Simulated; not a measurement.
# W2C monolayer: modes against uniaxial strain along a, the zigzag direction, with the width clamped

Wanted: the shifts of the zone-centre modes of W2C monolayer with strain.

Program: an electronic-structure code. Level of theory: DFT PBE, scalar-relativistic, plane waves, PAW; PAW set soft_1. Results are calculated unless marked as measured.

This is a report of a sequence of runs, with most program output left out.

## 1. Set-up

The cell holds 3 atoms: 1 C and 2 W. Its edges and angles: a = 2.900 Å, b = 2.900 Å, c = 28.600 Å, α = 90.0°, β = 90.0°, γ = 120.0°. Vacuum lies along c. The height across the vacuum is the one that the program set for its solve, not the one typed.

## 2. A rough relaxation first

The start is far from rest, so a relaxation with loose tolerances brings it close first. The program lengthens the typed cell of 20.0 Å along the normal to 28.6 Å, as its cut-off of the electrostatics needs, and moves no atom.

input.yaml reads:

```yaml
crystal:
  lattice:
    - [2.9, 0.0, 0.0]
    - [-1.45, 2.51147, 0.0]
    - [0.0, 0.0, 20.0]
  atoms:
    - { symbol: C, position: [0.0, 0.0, 0.5] }
    - { symbol: W, position: [0.333333, 0.666667, 0.56] }
    - { symbol: W, position: [0.666667, 0.333333, 0.44] }
  periodic: [true, true, false]
kpoints:
  mp_grid: { grid: [9, 9, 1] }
hamiltonian:
  xc: pbe
  pseudopotentials: { kind: paw, paw: { folder: soft_1 } }
scf:
  occupations: { method: gaussian, width: 0.1 }
output:
  forces: true
  stress: true
  eigenvalues: true
relax:
  adjacent_minimum: "off"
  f_tol: 0.05
  max_steps: 80
  cell: { stress_2d_tol: 0.02 }
```

Launch:

```console
$ dft run input.yaml --threads 4 --pin off --max-ram 16384MiB --backend cpu --events-out ev --progress --plain --runs-dir out
```

Elapsed: 13 s, on 4 threads of Arm Neoverse V2, shared host; peak memory 0.47 GiB; 45 s of CPU time.

Step by step:

| step | energy less that of the first step (eV) | largest force component (eV/Å) | volume (Å³) |
| --- | --- | --- | --- |
| 1 | 0.0000 | 1.4053 | 208.30 |
| 2 | -0.0969 | 0.2490 | 218.72 |
| 3 | -0.1108 | 0.2106 | 215.36 |
| 4 | -0.1339 | 0.8797 | 202.83 |
| 5 | -0.1566 | 0.4684 | 206.48 |
| 6 | -0.1765 | 0.3425 | 204.56 |
| 7 | 0.3718 | 2.0833 | 188.32 |
| 8 | -0.1836 | 0.0756 | 203.70 |
| 9 | -0.1839 | 0.0026 | 203.56 |
| 10 | -0.1839 | 0.0009 | 203.73 |
| 11 | -0.1839 | 0.0014 | 203.69 |
| 12* | -0.1831 | 0.0013 | 203.69 |

Relaxation steps marked * repeat the geometry before them on a plane-wave basis chosen anew for their cell, so energy and pressure can jump there. Relaxation step 7 was tried and not accepted.

Forces are held to the 12 operations that the run works with; a distortion that breaks them can't arise in this run.

| cell as run | before | after | change |
| --- | --- | --- | --- |
| a (Å) | 2.900 | 2.868 | -1.1 % |
| b (Å) | 2.900 | 2.868 | -1.1 % |

The atoms that moved most (Å, along periodic axes as changes of fractional coordinates times the final cell, across vacuum about the mean position):

| atom | dx | dy | dz | length |
| --- | --- | --- | --- | --- |
| W3 | 0.000 | 0.000 | -0.134 | 0.134 |
| W2 | 0.000 | 0.000 | 0.134 | 0.134 |

The relaxed structure:

```xyz
3
Lattice="2.8677 0.0000 0.0000 -1.4338 2.4835 0.0000 0.0000 0.0000 28.6000" Properties=species:S:1:pos:R:3
C     0.0000    0.0000   10.0000
W     0.0000    1.6557   11.3339
W     1.4338    0.8278    8.6661
```

Numbers from this step:

```
gap on the k-mesh : 0 eV
area per atom     : 2.374 Å²
```

The relaxation ends with a largest force component of 0.0013 eV/Å.

## 3. Relaxation

Harmonic phonons are second derivatives at a point where the forces vanish, and they are wanted at zero stress, so atoms and cell are relaxed first.

input.yaml reads:

```yaml
crystal:
  lattice:
    - [2.8676834885, 0.0, 0.0]
    - [-1.4338417442, 2.483486751, 0.0]
    - [0.0, 0.0, 28.6]
  atoms:
    - { symbol: C, position: [0.0, 0.0, 0.3496503497] }
    - { symbol: W, position: [0.3333333333, 0.6666666667, 0.3962911893] }
    - { symbol: W, position: [0.6666666667, 0.3333333333, 0.30300951] }
  periodic: [true, true, false]
kpoints:
  mp_grid: { grid: [18, 18, 1] }
hamiltonian:
  xc: pbe
  pseudopotentials: { kind: paw, paw: { folder: soft_1 } }
scf:
  occupations: { method: gaussian, width: 0.1 }
output:
  forces: true
  stress: true
  eigenvalues: true
  write_density: true
  write_potential: true
  elf: true
  volumetric_format: npy
relax:
  adjacent_minimum: "off"
  f_tol: 0.005
  max_steps: 80
  cell: { stress_2d_tol: 0.02 }
```

It took 14 s on 4 threads; peak memory 0.55 GiB; 52 s of CPU time.

Step by step:

| step | energy less that of the first step (eV) | largest force component (eV/Å) | volume (Å³) |
| --- | --- | --- | --- |
| 1 | 0.0000 | 0.0998 | 203.69 |
| 2 | -0.0012 | 0.0440 | 205.05 |
| 3 | -0.0010 | 0.0789 | 204.61 |
| 4 | -0.0014 | 0.0006 | 204.86 |
| 5* | -0.0016 | 0.0007 | 204.86 |

Relaxation steps marked * repeat the geometry before them on a plane-wave basis chosen anew for their cell, so energy and pressure can jump there. Relaxation step 3 was tried and not accepted.

Forces are held to the 12 operations that the run works with; a distortion that breaks them can't arise in this run.

| cell as run | before | after | change |
| --- | --- | --- | --- |
| a (Å) | 2.868 | 2.876 | +0.3 % |
| b (Å) | 2.868 | 2.876 | +0.3 % |

The atoms that moved most (Å, along periodic axes as changes of fractional coordinates times the final cell, across vacuum about the mean position):

| atom | dx | dy | dz | length |
| --- | --- | --- | --- | --- |
| W3 | 0.000 | 0.000 | 0.012 | 0.012 |
| W2 | 0.000 | 0.000 | -0.012 | 0.012 |

The relaxed structure:

```cif
data_structure
_symmetry_space_group_name_H-M 'P 1'
_symmetry_Int_Tables_number 1
_cell_length_a 2.8759
_cell_length_b 2.8759
_cell_length_c 28.6000
_cell_angle_alpha 90.000
_cell_angle_beta 90.000
_cell_angle_gamma 120.000
_cell_volume 204.86
loop_
_atom_site_label
_atom_site_type_symbol
_atom_site_fract_x
_atom_site_fract_y
_atom_site_fract_z
_atom_site_occupancy
C1 C 0.00000 0.00000 0.34965 1
W2 W 0.33333 0.66667 0.39586 1
W3 W 0.66667 0.33333 0.30344 1
```

Numbers from this step:

| Item | Value |
| --- | --- |
| area per atom | 2.388 Å² |

ELF in the ac plane at fractional y = 0.000, with atoms of C within 0.2 Å of it. It is the smooth field of the valence electrons, not physical close to the nuclei.

Ten even steps from '_' (0.00) to '@' (0.73), each cell a mean:
```
______________________________
______________________________
______________________________
______________________________
______________________________
______________________________
______________________________
______________________________
______________________________
______________________________
______________________________
______________________________
====----::............::----==
@@@@%%**++----::::----++**%%@@
##**++==----========----==++**
==++%%@@@@**==::::==**@@@@%%++
####**==----========----==**##
@@@@%%**++----::::----++**%%@@
======--::::........::::--====
______________________________
______________________________
______________________________
______________________________
______________________________
```
Columns run along a (2.9 Å), rows up along c (28.6 Å). Atoms in or near the plane, at fractional coordinates: C at (0.00, 0.35).

Valence density in the ac plane at fractional y = 0.000, with atoms of C within 0.2 Å of it. It is the smooth field of the valence electrons, not physical close to the nuclei.

Values in e/Å³, 24 rows by 15 columns, each cell a mean:
```
0.0 0.0 0.0 0.0 0.0 0.0 0.0 0.0 0.0 0.0 0.0 0.0 0.0 0.0 0.0
0.0 0.0 0.0 0.0 0.0 0.0 0.0 0.0 0.0 0.0 0.0 0.0 0.0 0.0 0.0
0.0 0.0 0.0 0.0 0.0 0.0 0.0 0.0 0.0 0.0 0.0 0.0 0.0 0.0 0.0
0.0 0.0 0.0 0.0 0.0 0.0 0.0 0.0 0.0 0.0 0.0 0.0 0.0 0.0 0.0
0.0 0.0 0.0 0.0 0.0 0.0 0.0 0.0 0.0 0.0 0.0 0.0 0.0 0.0 0.0
0.0 0.0 0.0 0.0 0.0 0.0 0.0 0.0 0.0 0.0 0.0 0.0 0.0 0.0 0.0
0.0 0.0 0.0 0.0 0.0 0.0 0.0 0.0 0.0 0.0 0.0 0.0 0.0 0.0 0.0
0.0 0.0 0.0 0.0 0.0 0.0 0.0 0.0 0.0 0.0 0.0 0.0 0.0 0.0 0.0
0.0 0.0 0.0 0.0 0.0 0.0 0.0 0.0 0.0 0.0 0.0 0.0 0.0 0.0 0.0
0.0 0.0 0.0 0.0 0.0 0.0 0.0 0.0 0.0 0.0 0.0 0.0 0.0 0.0 0.0
0.0 0.0 0.0 0.0 0.0 0.0 0.0 0.0 0.0 0.0 0.0 0.0 0.0 0.0 0.0
0.0 0.0 0.0 0.0 0.0 0.0 0.0 0.0 0.0 0.0 0.0 0.0 0.0 0.0 0.0
0.0 0.0 0.0 0.0 0.0 0.0 0.0 0.0 0.0 0.0 0.0 0.0 0.0 0.0 0.0
0.1 0.1 0.1 0.2 0.2 0.2 0.2 0.2 0.2 0.2 0.2 0.2 0.2 0.1 0.1
0.5 0.5 0.5 0.5 0.5 0.7 0.9 1.0 1.0 0.9 0.7 0.5 0.5 0.5 0.5
1.6 1.6 1.4 1.1 0.7 0.5 0.4 0.3 0.3 0.4 0.5 0.7 1.1 1.4 1.6
0.5 0.5 0.5 0.5 0.5 0.7 0.9 1.0 1.0 0.9 0.7 0.5 0.5 0.5 0.5
0.2 0.2 0.2 0.2 0.2 0.2 0.2 0.3 0.3 0.2 0.2 0.2 0.2 0.2 0.2
0.0 0.0 0.0 0.0 0.0 0.0 0.0 0.0 0.0 0.0 0.0 0.0 0.0 0.0 0.0
0.0 0.0 0.0 0.0 0.0 0.0 0.0 0.0 0.0 0.0 0.0 0.0 0.0 0.0 0.0
0.0 0.0 0.0 0.0 0.0 0.0 0.0 0.0 0.0 0.0 0.0 0.0 0.0 0.0 0.0
0.0 0.0 0.0 0.0 0.0 0.0 0.0 0.0 0.0 0.0 0.0 0.0 0.0 0.0 0.0
0.0 0.0 0.0 0.0 0.0 0.0 0.0 0.0 0.0 0.0 0.0 0.0 0.0 0.0 0.0
0.0 0.0 0.0 0.0 0.0 0.0 0.0 0.0 0.0 0.0 0.0 0.0 0.0 0.0 0.0
```
Columns run along a (2.9 Å), rows up along c (28.6 Å). Atoms in or near the plane, at fractional coordinates: C at (0.00, 0.35).

Electrostatic potential energy in the ac plane at fractional y = 0.000, with atoms of C within 0.2 Å of it. With pseudopotentials it is smooth inside the atoms' cores, unlike the true potential.

Ten even steps from '0' (-26 eV) to '9' (0 eV), each cell a mean:
```
999999999999999
999999999999999
999999999999999
999999999999999
999999999999999
999999999999999
999999999999999
999999999999999
999999999999999
999999999999999
999999999999999
999999999999999
999999999999999
999887766778899
776642100124667
000156666665100
666642100124666
999887666678899
999999999999999
999999999999999
999999999999999
999999999999999
999999999999999
999999999999999
```
Columns run along a (2.9 Å; values clipped at the 3rd and 97th percentile), rows up along c (28.6 Å). Atoms in or near the plane, at fractional coordinates: C at (0.00, 0.35).

## 4. Tight relaxation

Phonons need small forces and stress, so the relaxation is finished with tight tolerances on 18×18×1 k points.

input.yaml, the sections that differ from step 3:

```yaml
crystal:
  lattice:
    - [2.8759148735, 0.0, 0.0]
    - [-1.4379574367, 2.4906153396, 0.0]
    - [0.0, 0.0, 28.6]
  atoms:
    - { symbol: C, position: [0.0, 0.0, 0.3496503497] }
    - { symbol: W, position: [0.3333333333, 0.6666666667, 0.3958610349] }
    - { symbol: W, position: [0.6666666667, 0.3333333333, 0.3034396644] }
  periodic: [true, true, false]
scf:
  occupations: { method: methfessel_paxton, width: 0.2 }
relax:
  adjacent_minimum: "off"
  f_tol: 0.001
  max_steps: 60
  cell: { stress_2d_tol: 0.002 }
# kpoints, hamiltonian, output: as in step 3
```

Wall time 14 s (4 threads); peak memory 0.55 GiB.

Little changed from the start: no atom moved by 0.005 Å and no cell edge by 0.1 %.

Numbers from this step:

- area per atom: 2.384 Å²

ELF in the ac plane at fractional y = 0.000, with atoms of C within 0.2 Å of it. It is the smooth field of the valence electrons, not physical close to the nuclei.

Ten even steps from '0' (0.00) to '9' (0.73), each cell a mean:
```
000000000000000
000000000000000
000000000000000
000000000000000
000000000000000
000000000000000
000000000000000
000000000000000
000000000000000
000000000000000
000000000000000
000000000000000
443321111112334
998653322335689
765433444433456
458996422469985
776433444433467
998653322335689
444322111122344
000000000000000
000000000000000
000000000000000
000000000000000
000000000000000
```
Columns run along a (2.9 Å), rows up along c (28.6 Å). Atoms in or near the plane, at fractional coordinates: C at (0.00, 0.35).

Electrostatic potential energy in the ac plane at fractional y = 0.000, with atoms of C within 0.2 Å of it. With pseudopotentials it is smooth inside the atoms' cores, unlike the true potential.

Values in eV, 24 rows by 15 columns, each cell a mean:
```
  0   0   0   0   0   0   0   0   0   0   0   0   0   0   0
  0   0   0   0   0   0   0   0   0   0   0   0   0   0   0
  0   0   0   0   0   0   0   0   0   0   0   0   0   0   0
  0   0   0   0   0   0   0   0   0   0   0   0   0   0   0
  0   0   0   0   0   0   0   0   0   0   0   0   0   0   0
  0   0   0   0   0   0   0   0   0   0   0   0   0   0   0
  0   0   0   0   0   0   0   0   0   0   0   0   0   0   0
  0   0   0   0   0   0   0   0   0   0   0   0   0   0   0
  0   0   0   0   0   0   0   0   0   0   0   0   0   0   0
  0   0   0   0   0   0   0   0   0   0   0   0   0   0   0
  0   0   0   0   0   0   0   0   0   0   0   0   0   0   0
  0   0   0   0   0   0   0   0   0   0   0   0   0   0   0
  0   0   0   0   0   0   0  -1  -1   0   0   0   0   0   0
 -1  -1  -2  -3  -4  -6  -7  -8  -8  -7  -6  -4  -3  -2  -1
 -8  -8  -8 -10 -14 -19 -24 -25 -25 -24 -19 -14 -10  -8  -8
-26 -26 -25 -22 -12  -9  -9  -9  -9  -9  -9 -12 -22 -25 -26
 -9  -9  -9 -10 -14 -19 -23 -24 -24 -23 -19 -14 -10  -9  -9
 -1  -2  -2  -3  -5  -7  -8  -9  -9  -8  -7  -5  -3  -2  -2
  0   0   0   0   0   0  -1  -1  -1  -1   0   0   0   0   0
  0   0   0   0   0   0   0   0   0   0   0   0   0   0   0
  0   0   0   0   0   0   0   0   0   0   0   0   0   0   0
  0   0   0   0   0   0   0   0   0   0   0   0   0   0   0
  0   0   0   0   0   0   0   0   0   0   0   0   0   0   0
  0   0   0   0   0   0   0   0   0   0   0   0   0   0   0
```
Columns run along a (2.9 Å; values clipped at the 3rd and 97th percentile), rows up along c (28.6 Å). Atoms in or near the plane, at fractional coordinates: C at (0.00, 0.35).

Valence density in the ac plane at fractional y = 0.000, with atoms of C within 0.2 Å of it. It is the smooth field of the valence electrons, not physical close to the nuclei.

Ten steps, logarithmic in the rise over the least value, from '0' (0.0 e/Å³) to '9' (1.6 e/Å³), each cell a mean:
```
000000000000000
000000000000000
000000000000000
000000000000000
000000000000000
000000000000000
000000000000000
000000000000000
000000000000000
000000000000000
000000000000000
000000000000000
111111111111111
555555555555555
777778899887777
999987766778999
777778899887777
555555666655555
111111111111111
000000000000000
000000000000000
000000000000000
000000000000000
000000000000000
```
Columns run along a (2.9 Å), rows up along c (28.6 Å). Atoms in or near the plane, at fractional coordinates: C at (0.00, 0.35).

The largest force component left is 0.010 meV/Å, within the tolerances set.

## 5. Modes at rest

The force constants come from the linear response of the density to a displacement.

The modes at rest are the reference of the series.

input.yaml, the sections that differ from step 4:

```yaml
crystal:
  lattice:
    - [2.8739283236, 0.0, 0.0]
    - [-1.4369641618, 2.4888949369, 0.0]
    - [0.0, 0.0, 28.6]
  atoms:
    - { symbol: C, position: [0.0, 0.0, 0.3496503497] }
    - { symbol: W, position: [0.3333333333, 0.6666666667, 0.395965656] }
    - { symbol: W, position: [0.6666666667, 0.3333333333, 0.3033350434] }
  periodic: [true, true, false]
output:
  eigenvalues: true
phonons:
  method: dfpt
# kpoints, hamiltonian, scf: as in step 4
# relax: removed
```

The job ended after 73 s (4 threads; peak memory 1.4 GiB; 4.7 min of CPU time).

Numbers from this step:

| Property | Result |
| --- | --- |
| sum-rule residual before enforcement | 4.50e-5 eV/Å² |
| point group | -3m |
| highest optical mode at the zone centre (no LO-TO term) | 713.2 cm⁻¹ |
| lowest optical zone-centre mode | 93.6 cm⁻¹ |

Patterns of degenerate modes are one choice out of their space. The modes at Γ (shares of kinetic energy by element, %):

| mode | frequency (cm⁻¹) | symmetry | C % | W % |
| --- | --- | --- | --- | --- |
| 1 | 0.0 | acoustic | 3 | 97 |
| 2 | 0.0 | acoustic | 3 | 97 |
| 3 | 0.0 | acoustic | 3 | 97 |
| 4 | 93.6 | Eg | 0 | 100 |
| 5 | 93.6 | Eg | 0 | 100 |
| 6 | 157.3 | A1g | 0 | 100 |
| 7 | 579.3 | Eu | 97 | 3 |
| 8 | 579.3 | Eu | 97 | 3 |
| 9 | 713.2 | A2u | 97 | 3 |

Displacements in mode 5 (93.6 cm⁻¹), the largest set to 1:
```
C1   0.00  0.00  0.00
W2   1.00 -0.01  0.00
W3  -1.00  0.01  0.00
```

Displacements in mode 9 (713.2 cm⁻¹), the largest set to 1:
```
C1   0.00  0.00  1.00
W2   0.00  0.00 -0.03
W3   0.00  0.00 -0.03
```

Before it was imposed, the acoustic sum rule was missed by 4.5e-5 eV/Å². Small misses are needed for a sound result but don't prove that mesh and cutoff are converged. The lowest optical mode is real, 93.6 cm⁻¹.

## 6. Relaxation of a member: uniaxial strain of +5 % along a, the zigzag direction, with the width clamped

The cell takes a uniaxial strain of +5 % along a, the zigzag direction, with the width clamped. The cell is held, and the atoms relax in it.

input.yaml, the sections that differ from step 5:

```yaml
crystal:
  lattice:
    - [3.0176247396, 0.0, 0.0]
    - [-1.5088123698, 2.4888949369, 0.0]
    - [0.0, 0.0, 28.6]
  atoms:
    - { symbol: C, position: [0.0, 0.0, 0.3496503497] }
    - { symbol: W, position: [0.3398332535, 0.6796665069, 0.3939883851] }
    - { symbol: W, position: [0.6601667465, 0.3203334931, 0.3053123143] }
  periodic: [true, true, false]
output:
  forces: true
  stress: true
  eigenvalues: true
relax:
  adjacent_minimum: "off"
  f_tol: 0.001
  max_steps: 60
# kpoints, hamiltonian, scf: as in step 5
# phonons: removed
```

Wall time 31 s (4 threads); peak memory 0.69 GiB.

Relaxation path:

| step | energy less that of the first step (eV) | largest force component (eV/Å) |
| --- | --- | --- |
| 1 | 0.0000 | 0.1940 |
| 2 | -0.0029 | 0.0516 |
| 3 | -0.0032 | 0.0116 |
| 4 | -0.0032 | 0.0065 |
| 5 | -0.0032 | 0.0001 |
| 6 | -0.0032 | 0.0001 |

Forces are held to the 4 operations that the run works with; a distortion that breaks them can't arise in this run.

The atoms that moved most (Å):

| atom | dx | dy | dz | length |
| --- | --- | --- | --- | --- |
| W2 | 0.000 | 0.000 | -0.016 | 0.016 |
| W3 | 0.000 | 0.000 | 0.016 | 0.016 |

Final coordinates:

```
C W
1.0
     3.01762    0.00000    0.00000
    -1.50881    2.48889    0.00000
     0.00000    0.00000   28.60000
C W
1 2
Cartesian
  0.0000 0.0000 10.0000
  0.0000 1.6915 11.2518
  1.5088 0.7974 8.7482
```

This step gave:

| Item | Value |
| --- | --- |
| area per atom | 2.504 Å² |

The largest force component left is 0.12 meV/Å.

## 7. Zone-centre modes of the member: uniaxial strain of +5 % along a, the zigzag direction, with the width clamped

The zone-centre modes follow for uniaxial strain of +5 % along a, the zigzag direction, with the width clamped.

input.yaml, the sections that differ from step 6:

```yaml
crystal:
  lattice:
    - [3.0176247396, 0.0, 0.0]
    - [-1.5088123698, 2.4888949369, 0.0]
    - [0.0, 0.0, 28.6]
  atoms:
    - { symbol: C, position: [0.0, 0.0, 0.3496503497] }
    - { symbol: W, position: [0.3398028272, 0.6796056544, 0.393419776] }
    - { symbol: W, position: [0.6601971728, 0.3203943456, 0.3058809234] }
  periodic: [true, true, false]
output:
  eigenvalues: true
phonons:
  method: dfpt
# kpoints, hamiltonian, scf: as in step 6
# relax: removed
```

Elapsed: 1.9 min, on 4 threads; peak memory 1.5 GiB.

Numbers from this step:

```yaml
sum_rule_residual_before_enforcement: 1.05e-4 eV/Å²
point_group: 2/m
highest_optical_mode_at_the_zone_centre_no_lo_to_term: 693.2 cm⁻¹
lowest_optical_zone_centre_mode: 90.68 cm⁻¹
```

Patterns of degenerate modes are one choice out of their space. Modes at Γ, with each element's share of the kinetic energy:

| mode | frequency (cm⁻¹) | symmetry | C % | W % |
| --- | --- | --- | --- | --- |
| 1 | 0.0 | acoustic | 3 | 97 |
| 2 | 0.0 | acoustic | 3 | 97 |
| 3 | 0.0 | acoustic | 3 | 97 |
| 4 | 90.7 | Bg | 0 | 100 |
| 5 | 97.3 | Ag | 0 | 100 |
| 6 | 140.8 | Ag | 0 | 100 |
| 7 | 609.3 | Au | 97 | 3 |
| 8 | 621.2 | Bu | 97 | 3 |
| 9 | 693.2 | Bu | 97 | 3 |

The lowest optical mode is real, 90.7 cm⁻¹, and the highest lies at 693.2 cm⁻¹.

Between step 5 and this run (strain 5 %) the value for the highest optical mode at the zone centre (no LO-TO term) moves from 713 cm⁻¹ to 693 cm⁻¹ (-3 %).

(Continued in part 2 of 2.)

[Logs are printed without paths, hosts, clocks, repeated set-up lines and the standing remarks that a program may print on its own settings, such as how far it seeks lower states.]

[Hosts, paths, dates, database ids (printed as entryN), source tags and the programs' standing remarks are cut or masked in the printed files.]
